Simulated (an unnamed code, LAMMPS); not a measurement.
# Electronic structure of glassy 63SiO2-14B2O3-11Na2O-11CaO (mol %) (111 atoms), part 2 of 2

Aim: energy, forces, charges and density of states of glassy 63SiO2-14B2O3-11Na2O-11CaO (mol %) (111 atoms) at a fixed geometry.

unnamed code; Kohn-Sham DFT, PBEsol, PAW (set soft_2), plane waves.

The cell: 22 Si, 10 B, 8 Na, 4 Ca and 67 O. The quench rate of 30 K/ps is many orders above laboratory rates. The network of bonds at the start is that of the classical potential that made the cell. Sampling is at Γ alone, for a cell whose shortest periodic width is 11 Å.

So far. Step 3 (Plane-wave single point): Between -26 and -10 eV lie 214 more states.

**3. Plane-wave single point (continued)**

Valence density in the ab plane at fractional z = 0.399, with atoms of Si and Na and Ca and O within 0.2 Å of it. It is the smooth field of the valence electrons, not physical close to the nuclei.

Ten steps, logarithmic in the rise over the least value, from '_' (0 e/Å³) to '@' (16 e/Å³), each cell a mean:
```
____....::--==++==--::::--**####++::..__________..::--::..______
__........::----::......--**####++--..________..--++****==..____
..::::..__..::::....____..--++++==::............++##%%##++::____
::::--::..::------..______..::::::..::......__..--**##**==..__..
..::::::::--==++==::..______....::::--::..______..::----..____..
__........::==++==::..______..::--==++==::..____________________
__________..::::::..________....--==++==::..____________________
______________......__..........::--==--..______________________
____________________............::::::..____..::----::..________
______________________......::------::..____::==****==::________
__......__________________..::======::..__..::++####++::..______
::==++==::________________..::====--::..____::==++++==::______..
==####**--..________________..::::::..________..::::..________..
==**##**--..______..::::::....________________..::....________..
::--==--..______..::--====::..______________..--====::________..
..................::======::..______________::==++==::__________
......::--====--::..::----::________________..------..____......
::..::--++####++--..::::::....________________......____..::::--
::..::==**####++--::--====--::..________________________..::----
::..::::==++++--::..--++**++--..______......______________..::::
::::................--==++==--..____--**##++..______________..::
::::..________......::------..____..++@@@@%%--____....______..::
....______..::----::......::::....__--**##++..__......______....
________..::==++==--::..::--====::..__......______....__________
```
Columns run along a (11.3 Å), rows up along b (11.3 Å). Atoms in or near the plane, at fractional coordinates: Si at (0.14, 0.89), Si at (0.35, 0.04), Na at (0.63, 0.10), Ca at (0.82, 0.88), O at (0.46, 0.94), O at (0.17, 0.23), O at (0.06, 0.45), O at (0.77, 0.56).

Electrostatic potential energy in the ab plane at fractional z = 0.399, with atoms of Si and Na and Ca and O within 0.2 Å of it. With pseudopotentials it is smooth inside the atoms' cores, unlike the true potential.

Ten even steps from '0' (-46 eV) to '9' (11 eV), each cell a mean:
```
99876765675464115999999987778899
98621157888884014899999863125899
98500027999998556678999840003789
98620147899999852147999862015789
99876764699999852147999987668899
99999976799999876557999999999999
99999999999999988657999999999999
99999999899999988889999999999999
99999999999999876789999998999999
99999999999999755689999733699999
99999999999999865789999411499999
97689999999999987899999855899999
72138999999999999999999999999999
73249999999999999999998878899999
98899999988789999999987655789999
99999998645679999999987534789999
77889877300379999999988766889998
32474124300479999999998888899986
00153014766678999999999999999984
32477568988535899888889999999986
77889999988656899873258999999998
99999999864347899850017999999999
99999998730005899873258999999999
99999975630015789988889999999999
```
Columns run along a (11.3 Å; values clipped at the 3rd and 97th percentile), rows up along b (11.3 Å). Atoms in or near the plane, at fractional coordinates: Si at (0.14, 0.89), Si at (0.35, 0.04), Na at (0.63, 0.10), Ca at (0.82, 0.88), O at (0.46, 0.94), O at (0.17, 0.23), O at (0.06, 0.45), O at (0.77, 0.56).

Mean Löwdin charges: B +0.57, Ca +1.77, Na +0.81, O -0.74, Si +1.70 e (they miss 1.2 % of the electrons, so they add up to more than the cell's charge).

**4. Distances and neighbours**

These statistics describe the geometry on which the runs were made.

Density 2.46 g/cm³, 13.04 Å³ an atom.

Pair distribution functions g(r), in bins of 0.2 Å:

| r (Å) | total | O-O | O-Si | O-B | O-Na | O-Ca | Si-Si |
| --- | --- | --- | --- | --- | --- | --- | --- |
| 1.30 | 0.50 | 0.00 | 0.00 | 4.58 | 0.00 | 0.00 | 0.00 |
| 1.50 | 1.56 | 0.00 | 2.06 | 9.73 | 0.00 | 0.00 | 0.00 |
| 1.70 | 2.59 | 0.00 | 10.81 | 0.00 | 0.00 | 0.00 | 0.00 |
| 1.90 | 0.00 | 0.00 | 0.00 | 0.00 | 0.00 | 0.00 | 0.00 |
| 2.10 | 0.00 | 0.00 | 0.00 | 0.00 | 0.00 | 0.00 | 0.00 |
| 2.30 | 0.56 | 0.83 | 0.00 | 0.16 | 0.98 | 3.25 | 0.00 |
| 2.50 | 1.16 | 2.21 | 0.00 | 0.00 | 2.25 | 3.19 | 0.00 |
| 2.70 | 1.66 | 3.65 | 0.05 | 0.12 | 0.91 | 1.79 | 0.00 |
| 2.90 | 0.90 | 0.83 | 0.41 | 0.20 | 1.54 | 0.75 | 2.52 |
| 3.10 | 0.95 | 0.94 | 0.73 | 0.18 | 1.00 | 0.68 | 3.12 |
| 3.30 | 0.94 | 0.77 | 0.93 | 1.47 | 0.50 | 0.58 | 0.90 |
| 3.50 | 0.92 | 0.58 | 1.21 | 1.54 | 0.61 | 0.88 | 0.19 |
| 3.70 | 1.14 | 0.68 | 1.65 | 2.19 | 0.55 | 0.79 | 0.53 |
| 3.90 | 1.08 | 0.54 | 1.93 | 1.52 | 0.71 | 0.58 | 1.58 |
| 4.10 | 1.01 | 0.65 | 1.40 | 1.38 | 1.08 | 1.27 | 1.29 |
| 4.30 | 1.06 | 0.89 | 1.44 | 0.70 | 1.22 | 0.58 | 1.41 |
| 4.50 | 0.94 | 1.19 | 0.74 | 0.42 | 1.33 | 1.48 | 0.60 |
| 4.70 | 1.01 | 1.37 | 0.55 | 0.62 | 1.21 | 1.77 | 0.87 |
| 4.90 | 1.05 | 1.48 | 0.67 | 0.61 | 1.17 | 0.89 | 0.79 |
| 5.10 | 0.96 | 1.31 | 0.61 | 0.56 | 0.91 | 1.07 | 0.91 |
| 5.30 | 0.97 | 1.10 | 0.86 | 0.86 | 1.15 | 0.76 | 1.60 |
| 5.50 | 0.95 | 0.73 | 1.14 | 1.20 | 0.85 | 0.65 | 1.41 |

Bonds by pair of elements; cutoffs follow the first minimum of g(r), held within bounds set by covalent radii, and pairs that aren't listed don't count as bonded:

| pair A-B | cutoff (Å) | bonds | mean length (Å) | spread (Å) | shortest (Å) | B about A | A about B |
| --- | --- | --- | --- | --- | --- | --- | --- |
| O-Si | 2.08 | 88 | 1.63 | 0.033 | 1.55 | 1.31 | 4 |
| O-B | 1.83 | 34 | 1.43 | 0.046 | 1.34 | 0.507 | 3.4 |
| O-Na | 2.73 | 23 | 2.50 | 0.106 | 2.29 | 0.343 | 2.88 |
| O-Ca | 2.88 | 24 | 2.48 | 0.163 | 2.25 | 0.358 | 6 |

The cutoffs for O-Na and O-Ca fall short of the minimum of g(r), so counts run low and odd coordinations can be artefacts.

How many atoms have how many bonded neighbours:

| element | mean | 1 | 2 | 3 | 4 | 5 | 6 | 7 |
| --- | --- | --- | --- | --- | --- | --- | --- | --- |
| B | 3.4 | 0 | 0 | 6 | 4 | 0 | 0 | 0 |
| Ca | 6 | 0 | 0 | 0 | 0 | 1 | 2 | 1 |
| Na | 2.88 | 1 | 2 | 2 | 3 | 0 | 0 | 0 |
| O | 2.52 | 0 | 38 | 23 | 6 | 0 | 0 | 0 |
| Si | 4 | 0 | 0 | 0 | 22 | 0 | 0 | 0 |

Bond angles, per cent of each kind in bins of 5°:

| angle (°) | O-Si-O | O-Ca-O | O-B-O | B-O-Si | O-Na-O |
| --- | --- | --- | --- | --- | --- |
| 50–55 | 0.0 | 4.9 | 0.0 | 0.0 | 0.0 |
| 55–60 | 0.0 | 6.6 | 0.0 | 0.0 | 3.9 |
| 60–65 | 0.0 | 3.3 | 0.0 | 0.0 | 7.7 |
| 65–70 | 0.0 | 6.6 | 0.0 | 0.0 | 0.0 |
| 70–75 | 0.0 | 4.9 | 0.0 | 0.0 | 7.7 |
| 75–80 | 0.0 | 4.9 | 0.0 | 0.0 | 3.9 |
| 80–85 | 0.0 | 6.6 | 0.0 | 0.0 | 0.0 |
| 85–90 | 0.0 | 3.3 | 0.0 | 0.0 | 11.5 |
| 90–95 | 0.0 | 1.6 | 0.0 | 0.0 | 7.7 |
| 95–100 | 3.0 | 1.6 | 2.4 | 0.0 | 0.0 |
| 100–105 | 19.7 | 9.8 | 7.1 | 0.0 | 7.7 |
| 105–110 | 31.8 | 6.6 | 16.7 | 0.0 | 7.7 |
| 110–115 | 28.8 | 8.2 | 31.0 | 3.7 | 0.0 |
| 115–120 | 15.2 | 8.2 | 28.6 | 3.7 | 0.0 |
| 120–125 | 1.5 | 3.3 | 9.5 | 3.7 | 7.7 |
| 125–130 | 0.0 | 6.6 | 4.8 | 22.2 | 7.7 |
| 130–135 | 0.0 | 3.3 | 0.0 | 14.8 | 3.9 |
| 135–140 | 0.0 | 0.0 | 0.0 | 0.0 | 3.9 |
| 140–145 | 0.0 | 1.6 | 0.0 | 7.4 | 3.9 |
| 145–150 | 0.0 | 0.0 | 0.0 | 7.4 | 7.7 |
| 150–155 | 0.0 | 0.0 | 0.0 | 18.5 | 0.0 |
| 155–160 | 0.0 | 1.6 | 0.0 | 3.7 | 0.0 |
| 160–165 | 0.0 | 3.3 | 0.0 | 14.8 | 0.0 |
| 165–170 | 0.0 | 0.0 | 0.0 | 0.0 | 3.9 |
| 170–175 | 0.0 | 3.3 | 0.0 | 0.0 | 3.9 |

Bond angles (no mean is given where the spread exceeds 20°):

| angle | count | mean (°) | spread (°) |
| --- | --- | --- | --- |
| O-Si-O | 132 | 109 | 5.2 |
| O-Ca-O | 61 | - | - |
| O-B-O | 42 | 114 | 6.3 |
| B-O-Si | 27 | 141 | 14.5 |
| O-Na-O | 26 | - | - |

Oxygen atoms by the number of network formers (Si, P, Ge, B, Al, As, Ga) bound to them:

| network formers bound to O | O atoms | per cent |
| --- | --- | --- |
| 0 | 0 | 0 |
| 1 | 12 | 17.9 |
| 2 | 55 | 82.1 |

Network units: each former by its oxygen neighbours and how many of them bridge to another former:

| former | O neighbours | bridging O | atoms |
| --- | --- | --- | --- |
| Si | 4 | 2 | 1 |
| Si | 4 | 3 | 7 |
| Si | 4 | 4 | 14 |
| B | 3 | 2 | 3 |
| B | 3 | 3 | 3 |
| B | 4 | 4 | 4 |

Bond length by coordination (bonds to H left out):

| element | coordination | atoms | mean bond length (Å) |
| --- | --- | --- | --- |
| B | 3 | 6 | 1.40 |
| B | 4 | 4 | 1.47 |
| Ca | 5 | 1 | 2.56 |
| Ca | 6 | 2 | 2.44 |
| Ca | 7 | 1 | 2.49 |
| Na | 1 | 1 | 2.46 |
| Na | 2 | 2 | 2.57 |
| Na | 3 | 2 | 2.51 |
| Na | 4 | 3 | 2.46 |
| O | 2 | 38 | 1.63 |
| O | 3 | 23 | 1.94 |
| O | 4 | 6 | 2.15 |

Rings of the network by King's shortest-path rule, up to 12 atoms, one path for each pair of neighbours; H, halogens, alkali and alkaline-earth atoms are left out, and the last column divides by all other atoms, bonded or not:

| ring size (atoms) | rings | per network atom |
| --- | --- | --- |
| 6 | 1 | 0.01 |
| 8 | 5 | 0.051 |
| 10 | 3 | 0.03 |
| 12 | 6 | 0.061 |

For some of the pairs, g(r) has its first main peak near 2.7 Å (O-O), 1.6 Å (O-Si), 1.4 Å (O-B), 2.5 Å (O-Na), 2.4 Å (O-Ca) and 3.2 Å (Si-Si). The O-Si-O angle averages 109° with a spread of 5°. 82 % of the oxygens bridge two formers (Si and B) and 18 % are non-bridging. The commonest Si unit has 4 oxygens, 4 of them shared with other formers (14 of 22 atoms). Rings of 12 atoms are the most common (40 % of those counted); sizes run from 6 to 12, where the search stops.

The surroundings of O49, picked at random, nearest first, numbered as they follow in the input and with coordinates relative to it.

| atom | x | y | z | distance (Å) | bonds | Löwdin charge (e) | Fx | Fy | Fz (eV/Å) |
| --- | --- | --- | --- | --- | --- | --- | --- | --- | --- |
| O49 | 0.00 | 0.00 | 0.00 | 0.00 | 2 | -0.61 | -0.49 | -0.02 | -0.17 |
| B23 | 1.02 | -0.85 | 0.49 | 1.42 | 3 | 0.56 | 2.19 | -0.19 | -0.67 |
| Si18 | -1.26 | 0.38 | -0.99 | 1.65 | 4 | 1.73 | 0.29 | -1.09 | 1.59 |
| O84 | 2.32 | -0.34 | 0.47 | 2.40 | 4 | -0.77 | -1.02 | -0.14 | -0.18 |
| O79 | 0.75 | -2.26 | 0.69 | 2.48 | 2 | -0.60 | 0.15 | 1.23 | 0.44 |
| O48 | -0.82 | 1.64 | -1.86 | 2.61 | 2 | -0.60 | 0.72 | 1.39 | -1.20 |
| O107 | -1.71 | -0.94 | -1.79 | 2.65 | 2 | -0.78 | 0.25 | 0.55 | -0.25 |
| O97 | -2.58 | 0.88 | -0.13 | 2.73 | 3 | -0.81 | 0.38 | 0.44 | -1.06 |

The column of bonds counts only the pairs O-Si within 2.08 Å, O-B within 1.83 Å, O-Na within 2.73 Å, O-Ca within 2.88 Å; other neighbours, such as metal atoms beside each other in a compound, aren't counted, and periodic images can show an atom twice.

**5. What came out**

| Property | Result |
| --- | --- |
| free energy per atom | -647.4711 eV/atom |
| pressure | -2.621 GPa |
| r.m.s. force component | 0.9881 eV/Å |
| gap (highest filled to lowest empty level) | 2.986 eV |
| wall time of the 1 DFT run | 25 s |

**Reading.** The highest filled and lowest empty levels differ by 2.99 eV (at Γ alone); a semilocal functional tends to put such gaps too low. In a disordered cell it changes from sample to sample, and tail or defect levels can set it. 82 % of the oxygens bridge two formers (Si and B) and 18 % are non-bridging.

**Limits.** The force components of 0.99 eV/Å r.m.s. reflect the temperature of the frame as well as the gap between the generating potential and DFT. The stress is far from hydrostatic: its diagonal is -4.1, -3.4, -0.4 GPa, compression counted positive. The pressure of -2.6 GPa is that of one thermal frame, in which the classical model's bond lengths enter as well as the volume, without the kinetic term.

Measured cost of this study's runs, whether or not they are used above (Na8Ca4Si22B10O67, 111 atoms), on shared hosts:

| program | run | level | k-mesh | cutoff | hardware | wall time |
| --- | --- | --- | --- | --- | --- | --- |
| unnamed code | SCF and DOS | PBEsol | 1×1×1 | 420 eV | 8 threads of AMD EPYC 7R43 (Zen 3) | 25 s |

[Logs are printed without paths, hosts, clocks, repeated set-up lines and the standing remarks that a program may print on its own settings, such as how far it seeks lower states.]

[Hosts, paths, dates, database ids (printed as entryN), source tags and the programs' standing remarks are cut or masked in the printed files.]
